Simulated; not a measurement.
**Tc(0001) + 1 layer Rh(111) / 5.0 Å vacuum / Tc(0001): current against voltage**

Wanted: I(V), the biased transmission and the potential profile of Tc(0001) + 1 layer Rh(111) / 5.0 Å vacuum / Tc(0001).

Program: an electronic-structure code. Level of theory: plane-wave DFT, PBE, PAW files; density and current solved under bias between two reservoirs (Landauer), atoms on ideal sites; PAW set dft+soft_1. Results are calculated unless marked as measured.

## (1) Starting point

The cell holds 25 atoms: 24 Tc and 1 Rh. Its edges and angles: a = 2.740 Å, b = 2.740 Å, c = 69.535 Å, α = 90.0°, β = 90.0°, γ = 120.0°. It derives from Tc and Rh. Regions: left lead, 13 atoms (12 Tc and 1 Rh); right lead, 12 atoms (12 Tc). Vacuum lies along c.

## (2) Under bias

The density is solved on a 8×8 mesh with one point along the slab's normal, since vacuum closes the cell; the transmission takes a finer 18×18 mesh, because tunnelling weighs small parts of the zone. The current is taken at 300 K, and the energy step of 0.036 eV resolves that Fermi function; the density is filled with the wider smearing of 0.1 eV, which the coarser mesh needs. The outer part of each lead acts as a reservoir. Both signs of the bias are run because the two electrodes differ.

input.yaml

```yaml
crystal:
  lattice:
    - [2.74, 0.0, 0.0]
    - [-1.37, 2.3729096064, 0.0]
    - [0.0, 0.0, 69.5350270646]
  atoms:
    - { symbol: Tc, position: [0.3333333333, 0.6666666667, 0.1006686888] }
    - { symbol: Tc, position: [0.6666666667, 0.3333333333, 0.1322930383] }
    - { symbol: Tc, position: [0.3333333333, 0.6666666667, 0.1639173878] }
    - { symbol: Tc, position: [0.6666666667, 0.3333333333, 0.1955417374] }
    - { symbol: Tc, position: [0.3333333333, 0.6666666667, 0.2271660869] }
    - { symbol: Tc, position: [0.6666666667, 0.3333333333, 0.2587904364] }
    - { symbol: Tc, position: [0.3333333333, 0.6666666667, 0.2904147859] }
    - { symbol: Tc, position: [0.6666666667, 0.3333333333, 0.3220391355] }
    - { symbol: Tc, position: [0.3333333333, 0.6666666667, 0.353663485] }
    - { symbol: Tc, position: [0.6666666667, 0.3333333333, 0.3852878345] }
    - { symbol: Tc, position: [0.3333333333, 0.6666666667, 0.416912184] }
    - { symbol: Tc, position: [0.6666666667, 0.3333333333, 0.4485365336] }
    - { symbol: Rh, position: [0.0, 0.0, 0.4795572602] }
    - { symbol: Tc, position: [0.3333333333, 0.6666666667, 0.5514634664] }
    - { symbol: Tc, position: [0.6666666667, 0.3333333333, 0.583087816] }
    - { symbol: Tc, position: [0.3333333333, 0.6666666667, 0.6147121655] }
    - { symbol: Tc, position: [0.6666666667, 0.3333333333, 0.646336515] }
    - { symbol: Tc, position: [0.3333333333, 0.6666666667, 0.6779608645] }
    - { symbol: Tc, position: [0.6666666667, 0.3333333333, 0.7095852141] }
    - { symbol: Tc, position: [0.3333333333, 0.6666666667, 0.7412095636] }
    - { symbol: Tc, position: [0.6666666667, 0.3333333333, 0.7728339131] }
    - { symbol: Tc, position: [0.3333333333, 0.6666666667, 0.8044582626] }
    - { symbol: Tc, position: [0.6666666667, 0.3333333333, 0.8360826122] }
    - { symbol: Tc, position: [0.3333333333, 0.6666666667, 0.8677069617] }
    - { symbol: Tc, position: [0.6666666667, 0.3333333333, 0.8993313112] }
kpoints:
  mp_grid: { grid: [8, 8, 1] }
hamiltonian:
  xc: pbe
  pseudopotentials: { kind: paw, paw: { Rh: "soft_1/Rh.paw" } }
scf:
  occupations: { method: fermi_dirac, width: 0.1 }
  max_iter: 80
output:
  current_voltage:
    leads: [[5, 7], [18, 20]]
    bias: [0.5, -0.5, 1.0, -1.0]
    kmesh: [18, 18]
    de: 0.036
    electrode_ends: [12, 13]
  write_potential: true
  write_density: true
  volumetric_format: npy
  elf: true
```

On the command line:

```bash
$ dft run input.yaml --threads 4 --pin off --max-ram 15360MiB --backend cpu --events-out ev --progress --plain --runs-dir out
```

Numbers of over 12 decimals in the logs are rounded to 6 here.

Output:

```text
Engine: dft, aarch64-unknown-linux-gnu
Pseudopotentials: kind: paw
Pseudopotential: Tc, paw, valence charge 15, recommended cutoff 500 eV (normal), Tc.paw
Pseudopotential: Rh, paw, valence charge 17, recommended cutoff 420 eV (normal), soft_1/Rh.paw
Functional definition: PBE
  parameter kappa = 0.804
  parameter beta = 0.066725
  exchange = pbe_x(kappa = kappa, mu = beta*pi^2/3)
  correlation = pbe_c(beta = beta)
Crystal: 25 atoms, lattice volume = 452.101 Å³
Basis set: ecut = 500 eV, 11173 PW (Γ)
Bands: 227, of which v1, the nominal top of the filled ones, is band 189 counted from 1 (188 counted from 0)
Symmetry: 6 space group operations
Space group: P3m1 (ITA 156), of the structure as read, at distance tolerance 7.7e-5 Å
k-points: 10 of 64 (time reversal used)
Non-local potential: Tc, projectors of the file, l = 0: 3, l = 1: 3, l = 2: 2, l = 3: 2
Non-local potential: Rh, projectors of the file, l = 0: 3, l = 1: 2, l = 2: 2, l = 3: 1
PAW form: soft (Blöchl's): semilocal exchange-correlation on the pseudo side does not see the compensation charge
PAW one-centre angular grid: Tc, 590 points (default); XC on 64 Gauss nodes
PAW one-centre angular grid: Rh, 590 points (default); XC on 64 Gauss nodes
Initial wavefunctions: pseudopotential atomic-orbital guess
Functional: x = pbe(κ = 0.804, μ = 0.219515), c = pbe(β = 0.066725)
SCF iter   1: F=—  HF=-135970.599638 eV  |F-HF|=—  |Δ(HF+E_count)|=         —  Δρ=1.30e-1  dr2=2.73e3  ethr=3.10e-3  ⟨swp⟩=7.3  Hψ=8872  notcnv=0
preconditioner: auto → LDOS  [metal: Δε(μ)=0.017 eV  Ē_g=4.739 eV  σ=0.100 eV  W_gap=0.04  n_scr=58 (ndim 8)  ℏωp=23.2 eV  f_vac=0.177  D(μ)=21.99/eV (n_scr^D=238)  β→1.0]
SCF iter   2: F=—  HF=-135961.960107 eV  |F-HF|=—  |Δ(HF+E_count)|=    8.64e0  Δρ=7.75e-2  dr2=3.45e2  ethr=3.10e-3  ⟨swp⟩=4.3  Hψ=6511  notcnv=0  defer=4
SCF iter   3: F=—  HF=-135953.737187 eV  |F-HF|=—  |Δ(HF+E_count)|=    8.22e0  Δρ=3.03e-2  dr2=9.26e1  ethr=3.10e-3  ⟨swp⟩=3.3  Hψ=6374  notcnv=0  defer=12
SCF iter   4: F=—  HF=-135952.872632 eV  |F-HF|=—  |Δ(HF+E_count)|=   8.65e-1  Δρ=1.01e-2  dr2=4.87e0  ethr=3.10e-3  ⟨swp⟩=2.2  Hψ=2866  notcnv=0  defer=12
SCF iter   5: F=—  HF=-135952.819441 eV  |F-HF|=—  |Δ(HF+E_count)|=   5.32e-2  Δρ=4.04e-3  dr2=9.47e-1  ethr=1.29e-3  ⟨swp⟩=2.2  Hψ=3289  notcnv=0  defer=14
SCF iter   6: F=—  HF=-135952.802570 eV  |F-HF|=—  |Δ(HF+E_count)|=   1.69e-2  Δρ=2.18e-3  dr2=6.73e-1  ethr=2.51e-4  ⟨swp⟩=1.9  Hψ=3045  notcnv=0  defer=15
SCF iter   7: F=—  HF=-135952.800286 eV  |F-HF|=—  |Δ(HF+E_count)|=   2.28e-3  Δρ=6.98e-4  dr2=1.16e-1  ethr=1.79e-4  ⟨swp⟩=1.2  Hψ=2253  notcnv=0  defer=15
SCF iter   8: F=—  HF=-135952.798870 eV  |F-HF|=—  |Δ(HF+E_count)|=   1.42e-3  Δρ=1.96e-4  dr2=3.82e-3  ethr=3.07e-5  ⟨swp⟩=2.0  Hψ=3066  notcnv=0  defer=15
SCF iter   9: F=—  HF=-135952.798770 eV  |F-HF|=—  |Δ(HF+E_count)|=   1.00e-4  Δρ=4.15e-5  dr2=5.88e-5  ethr=1.01e-6  ⟨swp⟩=2.0  Hψ=3076  notcnv=0  defer=15
SCF iter  10: F=—  HF=-135952.800697 eV  |F-HF|=—  |Δ(HF+E_count)|=   1.93e-3  Δρ=1.35e-5  dr2=5.36e-6  ethr=1.56e-8  ⟨swp⟩=2.7  Hψ=3449  notcnv=0  defer=17
SCF iter  11: F=—  HF=-135952.800697 eV  |F-HF|=—  |Δ(HF+E_count)|=   1.69e-8  Δρ=4.18e-6  dr2=2.37e-7  ethr=1.42e-9  ⟨swp⟩=2.0  Hψ=3343  notcnv=0  defer=17
SCF iter  12: F=-135952.800697 eV  HF=-135952.800697 eV  |F-HF|=1.48e-8  |Δ(HF+E_count)|=   5.38e-9  Δρ=1.11e-6  dr2=1.91e-8  ethr=2.65e-11  ⟨swp⟩=9.7  Hψ=6878  notcnv=0
SCF 1 converged in 12 iterations: F = -135952.800697 eV  dr2 = 1.91e-8
[...]
bias +0 V, iteration  1: dr2 2.35e-1 eV, mean Fermi level 16.7551 eV
bias +0 V, iteration  2: dr2 3.77e-3 eV, mean Fermi level 16.7545 eV
bias +0 V, iteration  3: dr2 1.13e-4 eV, mean Fermi level 16.7562 eV
bias +0 V, iteration  4: dr2 6.70e-6 eV, mean Fermi level 16.7568 eV
bias +0 V, iteration  5: dr2 3.30e-7 eV, mean Fermi level 16.7569 eV
bias +0 V, iteration  6: dr2 3.18e-8 eV, mean Fermi level 16.7570 eV
bias +0.5 V, iteration  1: dr2 1.03e3 eV, mean Fermi level 16.7477 eV
bias +0.5 V, iteration  2: dr2 3.35e1 eV, mean Fermi level 16.7434 eV
bias +0.5 V, iteration  3: dr2 1.37e0 eV, mean Fermi level 16.7477 eV
bias +0.5 V, iteration  4: dr2 4.00e-2 eV, mean Fermi level 16.7497 eV
bias +0.5 V, iteration  5: dr2 8.09e-4 eV, mean Fermi level 16.7497 eV
bias +0.5 V, iteration  6: dr2 3.84e-5 eV, mean Fermi level 16.7499 eV
bias +0.5 V, iteration  7: dr2 8.64e-6 eV, mean Fermi level 16.7498 eV
bias +0.5 V, iteration  8: dr2 2.70e-6 eV, mean Fermi level 16.7498 eV
[...]
bias -1 V, iteration  4: dr2 3.23e-4 eV, mean Fermi level 16.7804 eV
bias -1 V, iteration  5: dr2 4.70e-5 eV, mean Fermi level 16.7803 eV
bias -1 V, iteration  6: dr2 6.45e-6 eV, mean Fermi level 16.7804 eV
bias -1 V, iteration  7: dr2 5.47e-7 eV, mean Fermi level 16.7804 eV
bias -1 V, iteration  8: dr2 4.67e-8 eV, mean Fermi level 16.7804 eV
transmission: 178 of 1776 steps passed
transmission: 356 of 1776 steps passed
[...]
transmission: 1776 of 1776 steps passed
WARN: The output density's exchange-correlation potential varies sharply where the density is thin. Do not read a vacuum level from v_tot or v_xc, or from such a field of the output density. On a cell that repeats whose density bears no net charge and no dipole along the vacuum's axis use v_es (v_loc + v_h of the components); under efield.dipole_correction with no amplitude use v_es + v_field, which holds any externa [...]
SCF converged after 12 iterations
Free energy (F): -135952.800697 eV
Harris-Foulkes:  -135952.800697 eV  (|F-HF|=1.48e-8)
Internal energy: -135951.940737 eV  (E = F + TS)
E sigma→0 (E₀):  -135952.370717 eV
Entropy (-TS):   -0.859960 eV (-34.398 meV/atom)
Fermi energy:    16.750536 eV
--- Per-component energies (eV) ---
  E_band       = -3362.888234
  E_kinetic    = 15500.946224
  E_local      = -587138.995422  (includes V_loc(G=0)·N_el)
  E_nonlocal   = 7165.286630
  E_hartree    = 285807.073472
  E_xc         = -5945.920174
  E_vxc        = -7327.025771  (∫ρ·V_xc dr)
  E_paw        = -82282.126028  (= ΣΔE_a)
  E_vpaw       = -3177.260533  (= ΣTr[D̂ρ^β])
  E_aug_tail   = -0.000828  (compensation charges beyond the density's cutoff)
  E_ewald      = 230941.795389
  E_smearing   = -0.859960  (= −TS)
  E_closure    = 0.000000  (closes the sum)
  Σ components = -135952.800697   (vs F -135952.800697, Δ=0.00e0)
--- Band table (eV; the first three rows and the last of 10) ---
  k-point 0: bands = [... 185 lower, 15.7302, 15.7497, 15.7497, 15.8503, 15.8503, 15.8555, 15.8555, 16.0830, ... 34 higher]
  k-point 1: bands = [... 185 lower, 15.8491, 15.8992, 15.9378, 15.9805, 15.9818, 16.0345, 16.0579, 16.1346, ... 34 higher]
  k-point 2: bands = [... 185 lower, 16.2135, 16.2163, 16.3093, 16.3606, 16.5478, 16.5920, 16.6346, 16.7854, ... 34 higher]
  k-point 9: bands = [... 185 lower, 16.6421, 16.7098, 16.7445, 16.8853, 16.9155, 17.1682, 17.2094, 17.2836, ... 34 higher]
--- Current–voltage curve ---
  leads      : [5, 7] from 7.00 to 31.19 and [18, 20] from 38.35 to 62.54 Å, reservoirs outside 22.39 and 47.14
  electrodes : end at 33.35 and 38.35 Å
  density    : 374 bands, filled at a thermal energy of 1.000e-1 eV; current at 300 K
  bias (V)   current (A)   every other point   every other energy   edges, levels   drop (V)   electrons moved   misfit (meV)   iterations
        +0      0.0000e0            0.0000e0             0.0000e0        0.0000e0     +0.000            0.00e0           53.0   6
      +0.5     2.0054e-6           1.8487e-6            2.0254e-6       3.3908e-8     +0.471           4.70e-3           40.5   10
      -0.5    -1.8330e-6          -1.0639e-6           -1.8390e-6       5.5710e-8     -0.478          -5.79e-3           61.7   7
        +1     5.9418e-6           4.9392e-6            5.9671e-6       7.5019e-8     +0.916           1.01e-2           56.3   9
        -1    -6.7305e-6          -4.9192e-6           -6.7574e-6       1.7418e-7     -0.926          -1.03e-2           72.6   8
  At 0 V the conductance is 3.3856e-6 S, 5.2072e13 S/m².
```

Run time: 25 min. Hardware: 4 threads of Arm Neoverse V1, shared host; peak memory 5.5 GiB; 1.5 h of CPU time.

The column dr2 measures how far the density is from self-consistency, as an energy; F and HF (Harris–Foulkes) agree once it is small.

Numbers from this step:

```yaml
free_energy: -135952.8007 eV
energy_at_zero_smearing: -135952.3707 eV
fermi_energy: 16.75 eV
conductance_at_0_v: 5.21e13 S/m²
conductance_at_0_v_per_cell: 0.04370 G₀
current_at_0p5_v: 2.01e-6 A
voltage_drop_at_0p5_v: 0.4710 V
current_at_minus_0p5_v: -1.83e-6 A
voltage_drop_at_minus_0p5_v: -0.4776 V
current_at_1_v: 5.94e-6 A
voltage_drop_at_1_v: 0.9157 V
current_at_minus_1_v: -6.73e-6 A
voltage_drop_at_minus_1_v: -0.9264 V
cell_area: 6.502 Å²
i_v_at_the_lowest_positive_bias_per_cell: 0.05177 G₀
```

Cell area 6.502 Å². Table of current through one cell, I by bias:

| bias (V) | current through one cell, I (μA) |
| --- | --- |
| -1.000 | -6.73 |
| -0.500 | -1.83 |
| 0.000 | 0 |
| 0.500 | 2.01 |
| 1.000 | 5.94 |

Curves for up to five of the biases; the window between the two Fermi levels is ±V/2. Transmission per spin, zone mean against energy, zero at the mean Fermi level; read off at these points:

| energy (eV) | 0 V | 0.5 V | -0.5 V | 1 V | -1 V |
| --- | --- | --- | --- | --- | --- |
| -0.792 | - | - | - | 0.0708 | 0.0297 |
| -0.720 | - | - | - | 0.0518 | 0.0439 |
| -0.648 | - | - | - | 0.0414 | 0.0433 |
| -0.612 | - | - | - | 0.0579 | 0.0552 |
| -0.540 | - | 0.0985 | 0.0207 | 0.0364 | 0.0368 |
| -0.468 | - | 0.0613 | 0.0349 | 0.0897 | 0.0310 |
| -0.396 | - | 0.0756 | 0.0359 | 0.131 | 0.0646 |
| -0.360 | - | 0.0661 | 0.0575 | 0.118 | 0.0625 |
| -0.288 | 0.0278 | 0.0453 | 0.0639 | 0.125 | 0.0901 |
| -0.216 | 0.0271 | 0.0413 | 0.0400 | 0.107 | 0.0946 |
| -0.180 | 0.0479 | 0.0443 | 0.0490 | 0.0650 | 0.100 |
| -0.144 | 0.0378 | 0.0496 | 0.0552 | 0.0503 | 0.128 |
| -0.108 | 0.0378 | 0.0630 | 0.0521 | 0.0459 | 0.125 |
| -0.036 | 0.0390 | 0.0445 | 0.0494 | 0.0625 | 0.119 |
| 0.000 | 0.0402 | 0.0484 | 0.0254 | 0.111 | 0.105 |
| 0.036 | 0.0457 | 0.0706 | 0.0216 | 0.0716 | 0.112 |
| 0.108 | 0.0737 | 0.0417 | 0.0331 | 0.0530 | 0.0909 |
| 0.144 | 0.0718 | 0.0398 | 0.0441 | 0.0466 | 0.0890 |
| 0.216 | 0.0671 | 0.0905 | 0.0690 | 0.0581 | 0.0659 |
| 0.252 | 0.0685 | 0.0525 | 0.0817 | 0.0557 | 0.0498 |
| 0.288 | 0.0631 | 0.0484 | 0.0812 | 0.0524 | 0.0595 |
| 0.360 | - | 0.0780 | 0.105 | 0.0724 | 0.0697 |
| 0.396 | - | 0.0744 | 0.0886 | 0.0547 | 0.0834 |
| 0.468 | - | 0.0986 | 0.0822 | 0.0556 | 0.102 |
| 0.540 | - | 0.0973 | 0.0771 | 0.0538 | 0.134 |
| 0.612 | - | - | - | 0.0579 | 0.114 |
| 0.648 | - | - | - | 0.0557 | 0.0706 |
| 0.720 | - | - | - | 0.0613 | 0.0853 |
| 0.792 | - | - | - | 0.0575 | 0.0928 |

Open channels of the leads at 0 V, zone mean against energy, zero at the Fermi level:

| energy (eV) | channels left | channels right |
| --- | --- | --- |
| -0.288 | 1.53 | 1.54 |
| -0.252 | 1.60 | 1.60 |
| -0.216 | 1.41 | 1.43 |
| -0.180 | 1.47 | 1.47 |
| -0.144 | 1.52 | 1.49 |
| -0.108 | 1.46 | 1.46 |
| -0.072 | 1.45 | 1.47 |
| -0.036 | 1.51 | 1.51 |
| 0.000 | 1.49 | 1.51 |
| 0.036 | 1.51 | 1.51 |
| 0.072 | 1.56 | 1.56 |
| 0.108 | 1.56 | 1.49 |
| 0.144 | 1.40 | 1.40 |
| 0.180 | 1.54 | 1.47 |
| 0.216 | 1.41 | 1.41 |
| 0.252 | 1.45 | 1.45 |
| 0.288 | 1.45 | 1.38 |

Hartree potential energy less that at 0 V, planar mean against z:

| z (Å) | 0.5 V (eV) | -0.5 V (eV) | 1 V (eV) | -1 V (eV) |
| --- | --- | --- | --- | --- |
| 2.5 | 0.115 | -0.113 | 0.230 | -0.224 |
| 5.0 | 0.227 | -0.224 | 0.457 | -0.447 |
| 7.5 | 0.243 | -0.240 | 0.489 | -0.476 |
| 10.0 | 0.243 | -0.240 | 0.488 | -0.475 |
| 12.5 | 0.242 | -0.239 | 0.486 | -0.474 |
| 15.0 | 0.240 | -0.238 | 0.480 | -0.469 |
| 17.5 | 0.239 | -0.236 | 0.474 | -0.463 |
| 20.0 | 0.236 | -0.234 | 0.462 | -0.456 |
| 22.5 | 0.232 | -0.232 | 0.453 | -0.448 |
| 25.0 | 0.228 | -0.231 | 0.443 | -0.450 |
| 27.5 | 0.218 | -0.227 | 0.420 | -0.443 |
| 30.0 | 0.209 | -0.230 | 0.398 | -0.450 |
| 32.5 | 0.198 | -0.227 | 0.386 | -0.449 |
| 35.0 | 0.0928 | -0.135 | 0.187 | -0.274 |
| 37.5 | -0.202 | 0.204 | -0.400 | 0.385 |
| 40.0 | -0.211 | 0.232 | -0.423 | 0.438 |
| 42.5 | -0.220 | 0.242 | -0.443 | 0.468 |
| 45.0 | -0.232 | 0.243 | -0.452 | 0.460 |
| 47.5 | -0.245 | 0.251 | -0.477 | 0.492 |
| 50.0 | -0.247 | 0.251 | -0.482 | 0.492 |
| 52.5 | -0.252 | 0.255 | -0.497 | 0.506 |
| 55.0 | -0.255 | 0.257 | -0.505 | 0.516 |
| 57.5 | -0.257 | 0.260 | -0.511 | 0.523 |
| 60.0 | -0.257 | 0.260 | -0.511 | 0.524 |
| 62.5 | -0.258 | 0.260 | -0.512 | 0.523 |
| 65.0 | -0.223 | 0.227 | -0.450 | 0.457 |
| 67.5 | -0.107 | 0.109 | -0.216 | 0.220 |

Electrostatic potential energy in the ca plane at fractional y = 0.333, with atoms of Tc within 0.2 Å of it. With pseudopotentials it is smooth inside the atoms' cores, unlike the true potential.

Ten even steps from '0' (-93 eV) to '9' (22 eV), each cell a mean:
```
98999854589998999854589998999999999999989998
99999610169999999610169999999999999999999985
99998500059999999600058999999999999999999984
99999610279999999720169999999999999999999986
88899865789988899875689998999999999999889998
87899998999987899998899987899999999998778999
77799999999877789999999976799999999998778999
87899988899987899988899987899999999998878999
```
Columns run along c (16.0 Å, from fractional 0.35 to 0.58 of the cell; values clipped at the 3rd and 97th percentile), rows up along a (2.7 Å). Atoms in or near the plane, at fractional coordinates: Tc at (0.39, 0.67), Tc at (0.45, 0.67).

Valence density in the ca plane at fractional y = 0.333, with atoms of Tc within 0.2 Å of it. It is the smooth field of the valence electrons, not physical close to the nuclei.

Ten steps, logarithmic in the rise over the least value, from '0' (0.0 e/Å³) to '9' (6.9 e/Å³), each cell a mean:
```
44434578754344434578753344431000000123444345
33334799974333334799974333321000000123333347
33334799974333334799984333321000000122333358
33334799974333334699974333321000000123333347
45443577653445443467753345431000000123454345
66543344433456543345433456542100000124665433
67643334333467643334333467642100000124675433
56543445443456543345433456542100000124565434
```
Columns run along c (16.0 Å, from fractional 0.35 to 0.58 of the cell), rows up along a (2.7 Å). Atoms in or near the plane, at fractional coordinates: Tc at (0.39, 0.67), Tc at (0.45, 0.67).

ELF in the ca plane at fractional y = 0.333, with atoms of Tc within 0.2 Å of it. It is the smooth field of the valence electrons, not physical close to the nuclei.

Values, 5 rows by 16 columns, each cell a mean:
```
0.26 0.30 0.63 0.41 0.29 0.30 0.47 0.56 0.25 0.25 0.18 0.04 0.18 0.31 0.27 0.34
0.34 0.35 0.55 0.50 0.36 0.35 0.55 0.55 0.27 0.29 0.20 0.04 0.23 0.44 0.34 0.42
0.27 0.30 0.61 0.40 0.29 0.30 0.46 0.55 0.25 0.24 0.18 0.04 0.17 0.31 0.28 0.34
0.41 0.27 0.29 0.29 0.34 0.31 0.30 0.28 0.28 0.34 0.16 0.04 0.11 0.26 0.39 0.28
0.39 0.27 0.29 0.28 0.33 0.30 0.30 0.27 0.28 0.35 0.16 0.04 0.11 0.25 0.38 0.28
```
Columns run along c (16.0 Å, from fractional 0.35 to 0.58 of the cell), rows up along a (2.7 Å). Atoms in or near the plane, at fractional coordinates: Tc at (0.39, 0.67), Tc at (0.45, 0.67).

The biased cycles converged, and the potential of a lead differs from one period to the next by at most 73 meV, more than the few hundredths of an eV wanted.

By hand: at 1 V the transmission averages 0.0763 per spin between −V/2 and V/2, so I ≈ G0 T V = 7.748×10⁻⁵ S × 0.0763 × 1 V = 5.9e-6 A, against 5.9e-6 A from the program's sum.

## (3) Differences of the sweep

This step: plane-wave DFT, PBE, PAW files; density and current solved under bias between two reservoirs (Landauer), differences of the sweep; PAW set dft+soft_1.

The dI/dV by differences by bias:

| bias (V) | dI/dV by differences (G0 a cell) |
| --- | --- |
| -0.750 | 0.126 |
| -0.250 | 0.0473 |
| 0.250 | 0.0518 |
| 0.750 | 0.102 |

Rectification, by row:

| \|V\| (V) | I(+V) / \|I(-V)\| |
| --- | --- |
| 0.5 | 1.094 |
| 1 | 0.8828 |

## (4) Outcome

```yaml
conductance_at_0_v: 5.2e13 S/m²
current_density_at_minus_1_v: -1.04e14 A/m²
current_density_at_minus_0p5_v: -2.82e13 A/m²
current_density_at_0p5_v: 3.08e13 A/m²
current_density_at_1_v: 9.14e13 A/m²
voltage_drop_at_1_v: 0.916 V
```

What this shows: The junction passes 9.1e13 A/m² at 1 V and has a conductance of 5.2e13 S/m² at 0 V. With 0.044 G0 per surface cell the junction is in the tunnelling regime. 91.6 % of the bias falls between the cuts in the two leads at 1 V, the rest at the reservoirs. From 0.5 to 1 V in size, I/V changes by a factor of 1.5 on the positive branch (superlinear) and 1.8 on the negative one (superlinear). The leads' potential fails to repeat by up to 73 meV, more than the few hundredths of an eV wanted. On every other k-point the current differs by up to 42 % (at -0.5 V), so the mesh isn't converged. Rh(111) is stretched by 1.9 % in plane to fit Tc(0001).

[Logs are printed without paths, hosts, clocks, repeated set-up lines and the standing remarks that a program may print on its own settings, such as how far it seeks lower states.]

[Hosts, paths, dates, database ids (printed as entryN), source tags and the programs' standing remarks are cut or masked in the printed files.]
